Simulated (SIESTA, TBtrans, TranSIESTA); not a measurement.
# Ti chain with two Mg atoms in line: electron transport, part 5 of 5

How does Ti chain with two Mg atoms in line carry current as the voltage rises? The current runs along the third cell vector; the first and last atoms are layers of the leads.

SIESTA 5.4.2, TranSIESTA 5.4.2 and TBtrans 5.4.2; PBE, numerical atomic orbitals (SZP), PseudoDojo norm-conserving files converted to PSML; Green functions with half-infinite leads (the session's first sound run).

So far, transmission at the Fermi level: step 4 (T(E) at 0 V, case first run) 0.982; step 10 (bias 0.75 V) 0.979; step 11 (bias 1 V) 0.992; step 12 (bias 1.25 V) 0.989; step 14 (bias 1.5 V) 0.990.

### 16. The I-V curve

This step: PBE, numerical atomic orbitals (SZP), PseudoDojo norm-conserving files converted to PSML; open system by non-equilibrium Green functions (SIESTA post-processed).

The currents of all voltages are gathered, beside the estimate that a fixed zero-bias T(E) would give.

Current through one cell, both spins against bias:

```
bias (V)  self-consistent (μA)  from the zero-bias transmission (μA)
   0.000                     0                                     0
   0.250                  19.1                                  19.1
   0.500                  38.2                                  38.9
   0.750                  55.6                                  61.6
   1.000                  74.3                                  90.3
   1.250                  93.0                                   110
   1.500                   111                                   126
```

### 17. The junction at zero bias: mesh = 150

This step: PBE, numerical atomic orbitals (SZP), PseudoDojo norm-conserving files converted to PSML; open system by non-equilibrium Green functions (TranSIESTA 5.4.2).

Changed here: mesh cutoff 150 Ry. The real-space mesh must resolve the hardest pseudopotential. The electrode was run again at this level first.

DEV.fdf

```
SystemLabel DEV
NumberOfAtoms 14
NumberOfSpecies 2
%block ChemicalSpeciesLabel
  1 22 Ti
  2 12 Mg
%endblock ChemicalSpeciesLabel
LatticeConstant 1.0 Ang
%block LatticeVectors
  9.000000 0.000000 0.000000
  0.000000 9.000000 0.000000
  0.000000 0.000000 33.558600
%endblock LatticeVectors
AtomicCoordinatesFormat Ang
%block AtomicCoordinatesAndAtomicSpecies
  4.500000 4.500000 1.150000 1
  4.500000 4.500000 3.450000 1
  4.500000 4.500000 5.750000 1
  4.500000 4.500000 8.050000 1
  4.500000 4.500000 10.350000 1
  4.500000 4.500000 12.650000 1
  4.500000 4.500000 15.279300 2
  4.500000 4.500000 18.279300 2
  4.500000 4.500000 20.908600 1
  4.500000 4.500000 23.208600 1
  4.500000 4.500000 25.508600 1
  4.500000 4.500000 27.808600 1
  4.500000 4.500000 30.108600 1
  4.500000 4.500000 32.408600 1
%endblock AtomicCoordinatesAndAtomicSpecies
XC.Functional GGA
XC.Authors PBE
PAO.BasisSize SZP
PAO.EnergyShift 0.01 Ry
PAO.SplitNorm 0.15
Mesh.Cutoff 150 Ry
ElectronicTemperature 300 K
Spin non-polarized
MaxSCFIterations 200
SCF.MustConverge true
SCF.DM.Tolerance 0.002
SCF.H.Tolerance 0.03 eV
TS.SCF.DM.Tolerance 0.0001
TS.SCF.H.Tolerance 2.205e-04 Ry
SCF.Mixer.Method Pulay
SCF.Mixer.Weight 0.1
SCF.Mixer.History 10
WriteMullikenPop 1
%block kgrid.MonkhorstPack
  1 0 0 0.0
  0 1 0 0.0
  0 0 5 0.0
%endblock kgrid.MonkhorstPack
%block TS.Elecs
  Left
  Right
%endblock TS.Elecs
%block TS.Elec.Left
  HS ELEC.TSHS
  DM-init bulk
  chemical-potential Left
  semi-inf-direction -A3
  electrode-position 1
  bulk true
  Eta 0.0001 eV
  Out-of-core true
  tbt.Out-of-core false
%endblock TS.Elec.Left
%block TS.Elec.Right
  HS ELEC.TSHS
  DM-init bulk
  chemical-potential Right
  semi-inf-direction +A3
  electrode-position end -1
  bulk true
  Eta 0.0001 eV
  Out-of-core true
  tbt.Out-of-core false
%endblock TS.Elec.Right
%block TS.ChemPots
  Left
  Right
%endblock TS.ChemPots
%block TS.ChemPot.Left
  mu V/2
  contour.eq
    begin
      C-Left
      T-Left
    end
%endblock TS.ChemPot.Left
%block TS.Contour.C-Left
  part circle
  from -100.0 eV + V/2 to -10 kT + V/2
  points 40
  method g-legendre
%endblock TS.Contour.C-Left
%block TS.Contour.T-Left
  part tail
  from prev to inf
  points 10
  method g-fermi
%endblock TS.Contour.T-Left
%block TS.ChemPot.Right
  mu -V/2
  contour.eq
    begin
      C-Right
      T-Right
    end
%endblock TS.ChemPot.Right
%block TS.Contour.C-Right
  part circle
  from -100.0 eV - V/2 to -10 kT - V/2
  points 40
  method g-legendre
%endblock TS.Contour.C-Right
%block TS.Contour.T-Right
  part tail
  from prev to inf
  points 10
  method g-fermi
%endblock TS.Contour.T-Right
TS.Elecs.Neglect.Principal true
TS.Contours.Eq.Pole 2.5 eV
%block TS.Contours.nEq
  neq
%endblock TS.Contours.nEq
%block TS.Contour.nEq.neq
  part line
  from -|V|/2 - 5 kT to |V|/2 + 5 kT
  delta 0.02 eV
  method mid-rule
%endblock TS.Contour.nEq.neq
SaveElectrostaticPotential true
DM.UseSaveDM true
SolutionMethod transiesta
TS.Voltage 0 eV
TS.SCF.dQ.Converge false
TS.Contours.nEq.Eta 0.005 eV
```

Run with:

```sh
$ OMP_NUM_THREADS=1 mpirun -n 4 siesta DEV.fdf > main.v0.scf0.out
```

What it wrote:

```text
[...]
initatomlists: Number of atoms, orbitals, and projectors:     14   172   232
siesta: k-grid: Number of k-points = 3
ts: Voltage                                         =    0.0000 Volts
Attempting to read DM, EDM from TSDE file... Failed...
Attempting to read DM from file... Failed...
InitMesh: MESH = 72 x 72 x 250 = 1296000
[...]
iscf     Eharris(eV)        E_KS(eV)     FreeEng(eV)     dDmax    Ef(eV) dHmax(eV)
[...]
ts-scf:   12   -27905.385250   -27905.388740   -27905.388740  0.000487 -2.475859  0.004828
[...]
ts-q:    67.235    47.146     0.796    47.146     0.796 -0.278E-01
ts-scf:   15   -27905.411016   -27905.408810   -27905.408810  0.000046 -2.475859  0.000334
[...]
SCF Convergence by DM+H criterion
max |DM_out - DM_in|         :     0.0000457967
max |H_out - H_in|      (eV) :     0.0003340842
     Q(TS) - Q(dev)          :    -0.0277908205
SCF cycle converged after 15 iterations
Total charge                  [Q]  :    163.97221
Excess charge                [dQ]  : -2.77908E-02
siesta:         Total =  -22545.446166
siesta:         Fermi =      -2.475859
dhscf: Vacuum level (max, mean) =   -0.248499   -0.328529 eV
Job completed
```

Run time: 18 s. Hardware: 4 MPI ranks of Arm Neoverse V1, shared host; peak memory 0.8 GiB.

This step gave:

| Item | Value |
| --- | --- |
| excess charge of the open region | -0.0278 e |

The open region is not held to a fixed charge; it ends 0.028 electron under neutrality, which is small. The largest force on an atom between the electrode layers and over 3 Å from them is 3.7 eV/Å, so this geometry lies far from its minimum at this level.

### 18. Transmission at zero bias: mesh = 150

This step: PBE, numerical atomic orbitals (SZP), PseudoDojo norm-conserving files converted to PSML; open system by non-equilibrium Green functions (TBtrans 5.4.2).

TBT.fdf

```
TS.Voltage 0 eV
%block TBT.k
  1 0 0 0.0
  0 1 0 0.0
  0 0 1 0.0
%endblock TBT.k
%block TBT.Contour.line
  from -2.0125 eV to 2.0125 eV
  delta 0.025 eV
  method mid-rule
%endblock TBT.Contour.line
TBT.T.Bulk true
TBT.DOS.Gf true
TBT.T.Eig 3
TBT.Elecs.Eta 0.0001 eV
TBT.DOS.A true
TBT.Current.Orb true
%include DEV.fdf
```

Run with:

```sh
$ OMP_NUM_THREADS=1 mpirun -n 4 tbtrans TBT.fdf > main.v0.tbt0.out
```

What it wrote:

```text
[set-up: chosen lines alone; mixer, timer, moment and ruler lines and repeats of a warning are left out throughout]
                           *  WELCOME TO TBtrans  *
reinit: Reading from file TBT.fdf
reinit: System Label: DEV
tbt: Number of transport k-points = 1
tbt: Electronic temperature (reference)             =  300.0000 K
tbt: No applied bias
tbt:           >> Electrodes <<
tbt: >> Left
tbt:   Chemical shift                               =    0.000000 eV
tbt:   Electronic temperature                       =  300.000000 K
[...]
tbt:   Electronic temperature                       =  300.000000 K
tbt:   Electrode self-energy imaginary Eta          =  0.1000E-03 eV
ts:              >> TBtrans contour <<
 Left principal cell is perfect!
 Right principal cell is perfect!
Region (6): [A]-device
  [ 5 -- 10 ]
  [ 1 -- 4 ]
  [ 5 -- 7 ]
  [ 11 -- 14 ]
  [ 8 -- 10 ]
Region (3): [TRI] device region
tbt: [memory] sum of electrode and sparse: 552.211 kB
tbt: Estimated file size of DEV.TBT.nc: 1.643 MB
[...]
Currents (ensure entire Fermi function window):
Left -> Right, V [V] / I [A]:  0.00000     V /  0.00000     A
Left -> Right, V [V] / P [W]:  0.00000     V /  0.00000     W
```

Run time: 1.3 s. Hardware: 4 MPI ranks; peak memory 0.21 GiB.

This step gave:

* transmission at the Fermi level: 0.9820
* conductance: 0.9835 G₀
* thermopower: -0.2058 μV/K

One spin. Transmission against energy, zero at the Fermi level:

```
energy (eV)  transmission
     -2.000         0.573
     -1.900         0.611
     -1.800         0.652
     -1.700         0.696
     -1.600         0.741
     -1.500         0.785
     -1.400         0.827
     -1.300         0.864
     -1.200         0.897
     -1.100         0.923
     -1.000         0.944
     -0.900         0.959
     -0.800         0.979
     -0.700         0.993
     -0.600          1.00
     -0.500          1.01
     -0.400          1.01
     -0.300          1.00
     -0.200         0.994
     -0.100         0.986
      0.000         0.982
      0.100         0.991
      0.200          1.04
      0.300          1.20
      0.400          1.88
      0.450          2.70
      0.500          1.61
      0.600         0.733
      0.700         0.702
      0.800         0.673
      0.900         0.646
      1.000         0.620
      1.100         0.597
      1.200         0.575
      1.300         0.556
      1.400         0.538
      1.500         0.523
      1.600         0.509
      1.700         0.497
      1.800         0.487
      1.900         0.479
      2.000         0.473
```

The conductance is 0.984 G0, within 0.5 % of that of the case first run.

### 19. Current against voltage

This step: PBE, numerical atomic orbitals (SZP), PseudoDojo norm-conserving files converted to PSML; open system by non-equilibrium Green functions (SIESTA post-processed).

The run finished with changed settings (mesh = 150); it serves as a test.

### 20. Outcome

```
conductance, first run                        : 0.984 G₀
conductance, mesh cutoff 150 Ry, no harm here : 0.984 G₀
current at 1.5 V, first run                   : 111 μA
```

In words: The junction conducts 0.984 G0 at zero bias and carries 111 μA at 1.5 V. In the case first run the junction passes 22 % of what the lead's channels allow (their thermal mean is 4.38). At 1.5 V the self-consistent current is 0.88 times what the zero-bias transmission gives. Under bias the potential overshoots the leads' levels inside the junction. The geometry stands as built, unrelaxed; at zero bias the first case bears forces up to 3.6 eV/Å on atoms away from the electrode layers. No spin polarisation was allowed, although thin structures of Ti can carry moments. Under bias the drop is one-sided, so the current's departure from the zero-bias estimate wants care. The leads are evenly spaced chains of single atoms, an idealisation: real ones can dimerise or buckle, and some carry moments. Of the session's 24 records, 7 are not shown: repeated electrode runs and relaxations, cycles of the same form as earlier ones, some side tests of settings, or summaries that rest on unsound runs.

[Logs are printed without paths, hosts, clocks, repeated set-up lines and the standing remarks that a program may print on its own settings, such as how far it seeks lower states.]

[Hosts, paths, dates, database ids (printed as entryN), source tags and the programs' standing remarks are cut or masked in the printed files.]

[The hand estimate by Mott's formula is printed only where it lies within 25 % of the full integral.]
